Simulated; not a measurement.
# The false plateau in GW convergence: BaTiO3 (R3m)

Aim: vary empty bands and screening cutoff apart and together in G0W0 on BaTiO3 (R3m).

Main program and level: unnamed code; G0W0 on LDA, plane waves, PAW; PAW set soft_1.

## 1. The starting structure

The structure is trigonal, space group R3m (No. 160). Conventional cell: a = 5.655 Å, b = 5.655 Å, c = 6.955 Å, α = 90.00°, β = 90.00°, γ = 120.00°. Nearest to Ba lie 12 O at 2.79 to 2.89 Å. Nearest to Ti lie 6 O at 1.87 to 2.14 Å. O has 2 Ti at 1.87 to 2.14 Å and 4 Ba at 2.79 to 2.89 Å nearest. Farther neighbours and most contacts between anions are not listed.

The cell and positions come from the Crystallography Open Database and are kept as given unless a step says otherwise. Spin-orbit coupling is left out unless a step names it.

## 2. 51 empty bands, screening to 50 eV

G0W0 replaces the xc potential by the self-energy, built once from these orbitals. Only a window of levels is corrected, while the sums run over the empty bands that the input names. This step takes PAW set soft_1 files.

The input, input.yaml:

```yaml
crystal:
  lattice:
    - [2.8273666084, 1.6323808724, 2.3183934932]
    - [-2.8273666084, 1.6323808724, 2.3183934932]
    - [0.0, -3.2647617449, 2.3183934932]
  atoms:
    - { symbol: Ba, position: [0.0, 0.0, 0.0] }
    - { symbol: Ti, position: [0.4845, 0.4845, 0.4845] }
    - { symbol: O, position: [0.5086, 0.5086, 0.0175] }
    - { symbol: O, position: [0.0175, 0.5086, 0.5086] }
    - { symbol: O, position: [0.5086, 0.0175, 0.5086] }
kpoints:
  mp_grid: { grid: [4, 4, 4] }
hamiltonian:
  xc: lda
  pseudopotentials: { kind: paw, paw: { folder: soft_1 }, xc_functional: pbe }
scf:
  occupations: { method: fixed }
gw:
  n_empty_bands: 51
  ecut_chi: 50
  qp_bands: [v2, c2]
  qp_kpoints: band_edges
  screening: { model: contour_deformation }
```

Command:

```
> dft run input.yaml --threads 3 --pin off --max-ram 92160MiB --backend cuda --events-out ev --progress --plain --runs-dir out --devices 1 --max-vram 13GiB
```

Numbers of over 12 decimals in the logs are rounded to 6 here.

The program printed:

```text
GPUs: using 1 of 1 available (devices: 1).
Engine: dft, x86_64-unknown-linux-gnu
Pseudopotentials: kind: paw
Pseudopotential: Ba, paw, valence charge 10, recommended cutoff 420 eV (normal), soft_1/Ba.paw
Pseudopotential: Ti, paw, valence charge 12, recommended cutoff 420 eV (normal), soft_1/Ti.paw
Pseudopotential: O, paw, valence charge 6, recommended cutoff 420 eV (normal), soft_1/O.paw
Functional definition: SPW92
  exchange = slater_x
  correlation = pw_c
device memory: the entry about to start is reckoned to put 0.6 GiB on a device that reports 34.4 GiB free (of which the cap on the GPU budget leaves the run 13.0 GiB)
GPU FFT provider: cuFFT
GPU libraries: cuBLAS 13.8.2, cuFFT 12.4.0, cuSOLVER 12.3.4
Crystal: 5 atoms, lattice volume = 64.201 Å³
Basis set: ecut = 420 eV, 1237 PW (Γ)
Bands: 25, of which v1, the nominal top of the filled ones, is band 20 counted from 1 (19 counted from 0)
Symmetry: 6 space group operations
Space group: R3m (ITA 160), of the structure as read, at distance tolerance 4.0e-5 Å
k-points: 13 of 64 (time reversal used)
Non-local potential: Ba, projectors of the file, l = 0: 3, l = 1: 2, l = 2: 2, l = 3: 2
Non-local potential: Ti, projectors of the file, l = 0: 3, l = 1: 2, l = 2: 3, l = 3: 1
Non-local potential: O, projectors of the file, l = 0: 2, l = 1: 2, l = 2: 1
PAW form: soft (Blöchl's): semilocal exchange-correlation on the pseudo side does not see the compensation charge
PAW frozen core: Ba, regenerated for the run's functional, and the local potential with it (the file was generated under x = pbe(κ = 0.804, μ = 0.219515), c = pbe(β = 0.066725))
PAW frozen core: Ti, regenerated for the run's functional, and the local potential with it (the file was generated under x = pbe(κ = 0.804, μ = 0.219515), c = pbe(β = 0.066725))
PAW frozen core: O, regenerated for the run's functional, and the local potential with it (the file was generated under x = pbe(κ = 0.804, μ = 0.219515), c = pbe(β = 0.066725))
PAW one-centre angular grid: Ba, 194 points (default); XC on 64 Gauss nodes
PAW one-centre angular grid: Ti, 590 points (default); XC on 64 Gauss nodes
PAW one-centre angular grid: O, 110 points (default); XC on 64 Gauss nodes
Initial density: superposition of atomic densities (chi_scale 0.1, normalization cell, long waves kept (reshape's long-wave potential 0.00 eV rms))
Initial wavefunctions: pseudopotential atomic-orbital guess
GPU buffer pool allocated for 19683 grid points (all kernels)
GPU transforms: local potential and band sums: pruned to the plane-wave sphere, on 27×27×27
Functional: x = slater, c = lda
SCF iter   1: F=—  HF=-9905.097852 eV  |F-HF|=—  |Δ(HF+E_count)|=         —  Δρ=5.59e-2  dr2=1.95e0  ethr=3.10e-3  ⟨swp⟩=4.8  Hψ=1256  notcnv=0  defer=25
preconditioner: auto → Resta (q_TF=auto, 2.521 Å⁻¹)  ε∞=5.8  [insulator: Δε(μ)=2.556 eV  Ē_g=11.529 eV  n_scr=18 (ndim 8)  ℏωp=25.4 eV  f_vac=0.000  ε∞_Penn≈5.8]
SCF iter   2: F=—  HF=-9904.694431 eV  |F-HF|=—  |Δ(HF+E_count)|=   4.03e-1  Δρ=2.35e-2  dr2=4.91e-1  ethr=3.10e-3  ⟨swp⟩=2.5  Hψ=596  notcnv=0  defer=18
SCF iter   3: F=—  HF=-9904.624218 eV  |F-HF|=—  |Δ(HF+E_count)|=   7.02e-2  Δρ=1.78e-2  dr2=1.94e-1  ethr=1.23e-3  ⟨swp⟩=2.2  Hψ=543  notcnv=0  defer=26
SCF iter   4: F=—  HF=-9904.591466 eV  |F-HF|=—  |Δ(HF+E_count)|=   3.28e-2  Δρ=6.86e-3  dr2=3.54e-2  ethr=4.85e-4  ⟨swp⟩=2.4  Hψ=629  notcnv=0  defer=25
SCF iter   5: F=—  HF=-9904.584193 eV  |F-HF|=—  |Δ(HF+E_count)|=   7.27e-3  Δρ=1.62e-3  dr2=1.72e-3  ethr=8.84e-5  ⟨swp⟩=2.1  Hψ=458  notcnv=0  defer=36
SCF iter   6: F=—  HF=-9904.583861 eV  |F-HF|=—  |Δ(HF+E_count)|=   3.32e-4  Δρ=3.14e-4  dr2=7.01e-5  ethr=4.29e-6  ⟨swp⟩=2.2  Hψ=493  notcnv=0  defer=37
SCF iter   7: F=—  HF=-9904.583850 eV  |F-HF|=—  |Δ(HF+E_count)|=   1.10e-5  Δρ=3.17e-5  dr2=5.00e-7  ethr=1.75e-7  ⟨swp⟩=2.2  Hψ=497  notcnv=0  defer=15
[...]
eigenvalues of the whole cell's RPA ε∞ on this k-mesh (on a slab, of 1 + 4πα/V) = 5.4688, 5.9588, 5.9588; static W/v taken at q = 0 is 0.172717
  bands read: the sum over 71 bands ends inside a degenerate multiplet in 1 slot, whose members it reads at an even weight; the widest, k=12: bands 71 to 72 (counted from 1) at 1/2 each
  gw.qp_kpoints: band_edges: 9 of 13 stored k-points solved, in 1 pass; an edge of the gap read off the rows below is read off those points alone
    valence top: of the k-points left out ik 8 came nearest to being solved in a further pass, in band 20 (counted from 1, as in the quasiparticle table): it holds the edge there only if its correction is more favourable than any solved in that band by at least 0.408 eV; those differ by 0.136 eV
    conduction bottom: of the k-points left out ik 9 came nearest to being solved in a further pass, in band 21 (counted from 1, as in the quasiparticle table): it holds the edge there only if its correction is more favourable than any solved in that band by at least 0.976 eV; those differ by 0.065 eV
  `?` marks the rows in doubt; gw_qp.tsv's column doubts and the gw_qp event give each row's grounds
    ik  band        ε_KS         Σx   Σc(E_QP)       V_xc       Z   E_QP_lin       E_QP  E_QP is
     0    19      9.4671   -25.7743     4.5776   -21.4345  0.7413     9.7040     9.7049  root
     0    20      9.4671   -25.7743     4.5776   -21.4345  0.7413     9.7040     9.7049  root
     0    21     12.1724   -13.0308    -5.5376   -20.6661  0.7507    14.3645    14.2701  root
     0    22     12.1724   -13.0308    -5.5376   -20.6661  0.7507    14.3645    14.2701  root
     1    19      9.1870   -25.2030     4.4586   -20.9786  0.7388     9.4202     9.4211  root
     1    20      9.2337   -25.7688     4.7075   -21.2661  0.7387     9.4378     9.4385  root
     1    21     12.2621   -13.2466    -5.5863   -20.9404  0.7481    14.4687    14.3696  root
     1    22     12.8858   -13.9882    -5.8374   -21.9528  0.7346    15.1294    15.0131  root ?
     2    19      8.8900   -25.3107     4.6049   -20.9101  0.7356     9.0935     9.0942  root
     2    20      9.0296   -25.8908     4.8755   -21.1806  0.7367     9.1945     9.1950  root
     2    21     12.3296   -13.3375    -5.7435   -21.2203  0.7451    14.5772    14.4689  root ?
     2    22     13.6160   -14.6499    -6.3637   -23.1566  0.7139    15.9129    15.7590  root ?
     3    19      8.9276   -25.2422     4.6518   -20.7705  0.7370     9.1071     9.1077  root
     3    20      9.3435   -25.4470     4.8681   -20.6983  0.7351     9.4627     9.4630  root
     3    21     12.8824   -13.8329    -5.9487   -21.9255  0.7350    15.1455    15.0263  root ?
     3    22     13.0174   -14.2158    -5.9105   -22.2676  0.7304    15.2830    15.1587  root ?
     4    19      8.8369   -25.1244     4.8902   -20.3348  0.7319     8.9372     8.9375  root
     4    20      9.3412   -25.1588     4.9168   -20.3436  0.7321     9.4427     9.4429  root
     4    21     12.9734   -14.0483    -6.0036   -22.2101  0.7317    15.2573    15.1317  root ?
     4    22     13.6608   -14.5008    -6.4953   -23.1500  0.7129    15.9729    15.8148  root ?
     5    19      8.9599   -25.2945     4.6886   -20.7775  0.7371     9.1310     9.1315  root
     5    20      9.3648   -25.3922     4.8371   -20.6872  0.7348     9.4966     9.4969  root
     5    21     12.8005   -13.7918    -5.8752   -21.8109  0.7374    15.0595    14.9444  root ?
     5    22     13.0363   -14.0184    -6.0035   -22.1624  0.7305    15.3029    15.1768  root ?
     6    19      9.0102   -25.1679     4.9200   -20.3032  0.7329     9.0654     9.0655  root
     6    20      9.7643   -25.6338     5.0007   -20.7625  0.7346     9.8933     9.8936  root
     6    21     13.7011   -14.7185    -6.4692   -23.3501  0.7115    16.0255    15.8636  root ?
     6    22     13.7022   -14.6732    -6.5002   -23.3240  0.7108    16.0137    15.8529  root ?
    10    19      9.3223   -25.1852     4.9755   -20.2945  0.7321     9.4069     9.4071  root
    10    20      9.7870   -25.6907     5.0023   -20.8254  0.7347     9.9237     9.9240  root
    10    21     13.8857   -14.6301    -6.6562   -23.4345  0.7073    16.2031    16.0338  root ?
    10    22     13.9857   -14.6937    -6.6885   -23.5353  0.7054    16.3140    16.1388  root ?
    12    19      9.8031   -25.7385     5.0012   -20.8824  0.7349     9.9479     9.9483  root
    12    20      9.8180   -25.7631     5.0108   -20.8952  0.7349     9.9605     9.9609  root
    12    21     14.1730   -14.6101    -6.9675   -23.7242  0.6983    16.5047    16.3195  root ?
    12    22     14.3218   -14.7070    -7.0589   -23.9194  0.6948    16.6703    16.4753  root ?
[key lines of the parts left out:]
SCF converged after 8 iterations
Free energy (F): -9904.583849 eV
Fermi energy:    9.818031 eV
```

It took 12 s on 1 × NVIDIA H100 80GB HBM3 (shared by 6 runs) with 3 threads of AMD EPYC 7R13 (Zen 3), shared host; peak memory 1 GiB; 16 s of CPU time.

In the SCF lines HF is the Harris–Foulkes energy and dr2 the Hartree energy of the density residual, in eV; the loop may stop once dr2 is under the threshold and the program's other checks hold. Hψ counts applications of the Hamiltonian.

Numbers from this step:

| Property | Result |
| --- | --- |
| bands summed | 71 |
| RPA ε∞ on this mesh (eigenvalues) | 5.469, 5.959, 5.959 |
| plane waves in the screening matrix | 57 |
| q-points in the mesh | 64 |
| G0W0 gap on the mesh | 4.309 eV |
| k of the valence top | -0.5, -0.5, -0.5 |
| k of the conduction bottom | 0, 0, 0 |
| starting gap on the mesh | 2.354 eV |
| Z at the valence top | 0.7349 |
| Z at the conduction bottom | 0.7507 |
| least direct G0W0 gap on the computed points | 4.565 eV |

The gap on the mesh goes from 2.35 eV to 4.31 eV, a correction of +1.95 eV. Between the two edge states, bare exchange in place of the xc potential would open the gap by 12.50 eV, and correlation takes back 10.55 eV.

## 3. 267 empty bands, screening to 50 eV

Changes to input.yaml since step 2:

```diff
@@ -19,3 +19,3 @@
 gw:
-  n_empty_bands: 51
+  n_empty_bands: 267
   ecut_chi: 50
```

The program printed:

```text
GPUs: using 1 of 1 available (devices: 1).
[...]
GPU FFT provider: cuFFT
GPU libraries: cuBLAS 13.8.2, cuFFT 12.4.0, cuSOLVER 12.3.4
Crystal: 5 atoms, lattice volume = 64.201 Å³
Basis set: ecut = 420 eV, 1237 PW (Γ)
Bands: 25, of which v1, the nominal top of the filled ones, is band 20 counted from 1 (19 counted from 0)
Symmetry: 6 space group operations
[...]
k-points: 13 of 64 (time reversal used)
[...]
10    22     13.9857   -14.6937    -7.0047   -23.5353  0.7070    15.9377    15.8226  root ?
    12    19      9.8031   -25.7385     4.7440   -20.8824  0.7354     9.6909     9.6911  root
    12    20      9.8180   -25.7631     4.7537   -20.8952  0.7355     9.7036     9.7038  root
    12    21     14.1730   -14.6101    -7.2819   -23.7242  0.7001    16.1305    16.0051  root ?
    12    22     14.3218   -14.7070    -7.3686   -23.9194  0.6967    16.2981    16.1656  root ?
[key lines of the parts left out:]
SCF converged after 8 iterations
Free energy (F): -9904.583849 eV
Fermi energy:    9.818031 eV
```

Wall time 18 s (1 × NVIDIA H100 80GB HBM3 (shared by 6 runs) with 3 threads); peak memory 1.2 GiB.

This step gave:

```
bands summed                                 : 287
RPA ε∞ on this mesh (eigenvalues)            : 5.487, 5.975, 5.975
plane waves in the screening matrix          : 57
G0W0 gap on the mesh                         : 4.205 eV
k of the valence top                         : -0.5, -0.5, -0.5
k of the conduction bottom                   : 0, 0, 0
starting gap on the mesh                     : 2.354 eV
least direct G0W0 gap on the computed points : 4.481 eV
```

Against the run with 4×4×4 mesh, 51 empty bands, screening to 50 eV, PAW set soft_1 files, the gap moves by −0.10 eV.

## 4. 145 empty bands, screening to 100 eV

Bands and screening cutoff are moved together, since each hides the error of the other.

Changes to input.yaml since step 3:

```diff
@@ -19,4 +19,4 @@
 gw:
-  n_empty_bands: 267
-  ecut_chi: 50
+  n_empty_bands: 145
+  ecut_chi: 100
   qp_bands: [v2, c2]
```

The program printed:

```text
GPUs: using 1 of 1 available (devices: 1).
[...]
GPU FFT provider: cuFFT
GPU libraries: cuBLAS 13.8.2, cuFFT 12.4.0, cuSOLVER 12.3.4
Crystal: 5 atoms, lattice volume = 64.201 Å³
Basis set: ecut = 420 eV, 1237 PW (Γ)
Bands: 25, of which v1, the nominal top of the filled ones, is band 20 counted from 1 (19 counted from 0)
Symmetry: 6 space group operations
[...]
k-points: 13 of 64 (time reversal used)
[...]
10    22     13.9857   -14.6937    -7.1477   -23.5353  0.6976    15.7765    15.6795  root
    12    19      9.8031   -25.7385     4.7551   -20.8824  0.7263     9.7020     9.7023  root
    12    20      9.8180   -25.7631     4.7655   -20.8952  0.7264     9.7155     9.7157  root
    12    21     14.1730   -14.6101    -7.4276   -23.7242  0.6904    15.9628    15.8595  root ?
    12    22     14.3218   -14.7070    -7.5189   -23.9194  0.6870    16.1241    16.0153  root ?
[key lines of the parts left out:]
SCF converged after 8 iterations
Free energy (F): -9904.583849 eV
Fermi energy:    9.818031 eV
```

The job ended after 15 s (1 × NVIDIA H100 80GB HBM3 (shared by 6 runs) with 3 threads; peak memory 1.1 GiB).

The G0W0 gap on the mesh is 4.093 eV.

## 5. 757 empty bands, screening to 100 eV

Changes to input.yaml since step 4:

```diff
@@ -19,3 +19,3 @@
 gw:
-  n_empty_bands: 145
+  n_empty_bands: 757
   ecut_chi: 100
```

The program printed:

```text
GPUs: using 1 of 1 available (devices: 1).
[...]
GPU FFT provider: cuFFT
GPU libraries: cuBLAS 13.8.2, cuFFT 12.4.0, cuSOLVER 12.3.4
Crystal: 5 atoms, lattice volume = 64.201 Å³
Basis set: ecut = 420 eV, 1237 PW (Γ)
Bands: 25, of which v1, the nominal top of the filled ones, is band 20 counted from 1 (19 counted from 0)
Symmetry: 6 space group operations
[...]
k-points: 13 of 64 (time reversal used)
[...]
1    22     12.8858   -13.9882    -6.5175   -21.9528  0.7275    14.3785    14.3330  root
[...]
12    19      9.8031   -25.7385     4.5793   -20.8824  0.7261     9.5250     9.5264  root
    12    20      9.8180   -25.7631     4.5899   -20.8952  0.7262     9.5386     9.5399  root
    12    21     14.1730   -14.6101    -7.6398   -23.7242  0.6904    15.7223    15.6472  root
    12    22     14.3218   -14.7070    -7.7293   -23.9194  0.6871    15.8832    15.8050  root
[key lines of the parts left out:]
SCF converged after 8 iterations
Free energy (F): -9904.583849 eV
Fermi energy:    9.818031 eV
```

Wall time 38 s (1 × NVIDIA H100 80GB HBM3 (shared by 6 runs) with 3 threads); peak memory 1.7 GiB.

The G0W0 gap on the mesh is 4.055 eV.

## 6. 51 empty bands, screening to 150 eV

Changes to input.yaml since step 5:

```diff
@@ -19,4 +19,4 @@
 gw:
-  n_empty_bands: 757
-  ecut_chi: 100
+  n_empty_bands: 51
+  ecut_chi: 150
   qp_bands: [v2, c2]
```

The program printed:

```text
GPUs: using 1 of 1 available (devices: 1).
[...]
GPU FFT provider: cuFFT
GPU libraries: cuBLAS 13.8.2, cuFFT 12.4.0, cuSOLVER 12.3.4
Crystal: 5 atoms, lattice volume = 64.201 Å³
Basis set: ecut = 420 eV, 1237 PW (Γ)
Bands: 25, of which v1, the nominal top of the filled ones, is band 20 counted from 1 (19 counted from 0)
Symmetry: 6 space group operations
[...]
k-points: 13 of 64 (time reversal used)
[...]
10    22     13.9857   -14.6937    -6.7512   -23.5353  0.6925    16.2460    16.0761  root ?
    12    19      9.8031   -25.7385     5.1378   -20.8824  0.7220    10.0835    10.0849  root
    12    20      9.8180   -25.7631     5.1486   -20.8952  0.7221    10.0973    10.0986  root
    12    21     14.1730   -14.6101    -7.0433   -23.7242  0.6848    16.4242    16.2438  root ?
    12    22     14.3218   -14.7070    -7.1365   -23.9194  0.6813    16.5838    16.3977  root ?
[key lines of the parts left out:]
SCF converged after 8 iterations
Free energy (F): -9904.583849 eV
Fermi energy:    9.818031 eV
```

Wall time 7.2 s (1 × NVIDIA H100 80GB HBM3 (shared by 6 runs) with 3 threads); peak memory 1.1 GiB.

The G0W0 gap on the mesh is 4.168 eV.

## 7. 267 empty bands, screening to 150 eV

Changes to input.yaml since step 6:

```diff
@@ -19,3 +19,3 @@
 gw:
-  n_empty_bands: 51
+  n_empty_bands: 267
   ecut_chi: 150
```

The program printed:

```text
GPUs: using 1 of 1 available (devices: 1).
[...]
GPU FFT provider: cuFFT
GPU libraries: cuBLAS 13.8.2, cuFFT 12.4.0, cuSOLVER 12.3.4
Crystal: 5 atoms, lattice volume = 64.201 Å³
Basis set: ecut = 420 eV, 1237 PW (Γ)
Bands: 25, of which v1, the nominal top of the filled ones, is band 20 counted from 1 (19 counted from 0)
Symmetry: 6 space group operations
[...]
k-points: 13 of 64 (time reversal used)
[...]
1    22     12.8858   -13.9882    -6.5021   -21.9528  0.7246    14.3956    14.3483  root
[...]
12    19      9.8031   -25.7385     4.5615   -20.8824  0.7221     9.5070     9.5086  root
    12    20      9.8180   -25.7631     4.5724   -20.8952  0.7221     9.5209     9.5225  root
    12    21     14.1730   -14.6101    -7.6418   -23.7242  0.6865    15.7218    15.6452  root
    12    22     14.3218   -14.7070    -7.7331   -23.9194  0.6832    15.8807    15.8011  root
[key lines of the parts left out:]
SCF converged after 8 iterations
Free energy (F): -9904.583849 eV
Fermi energy:    9.818031 eV
```

Elapsed: 26 s, on 1 × NVIDIA H100 80GB HBM3 (shared by 6 runs) with 3 threads; peak memory 1.3 GiB.

The G0W0 gap on the mesh is 4.097 eV.

(Part 1 of 2 ends here.)

[Paths, hosts, dates, memory and timing lines, banners, echoed tables and standing remarks are left out of the program output.]

[Logs are printed without paths, hosts, clocks, repeated set-up lines and the standing remarks that a program may print on its own settings, such as how far it seeks lower states.]

[Runs of the session that timed out or met a known fault of the program may be left out.]

[Cells called generated may have been cut or substituted from an entry of the Crystallography Open Database or the Materials Project.]

[Hosts, paths, dates, database ids (printed as entryN), source tags and the programs' standing remarks are cut or masked in the printed files.]
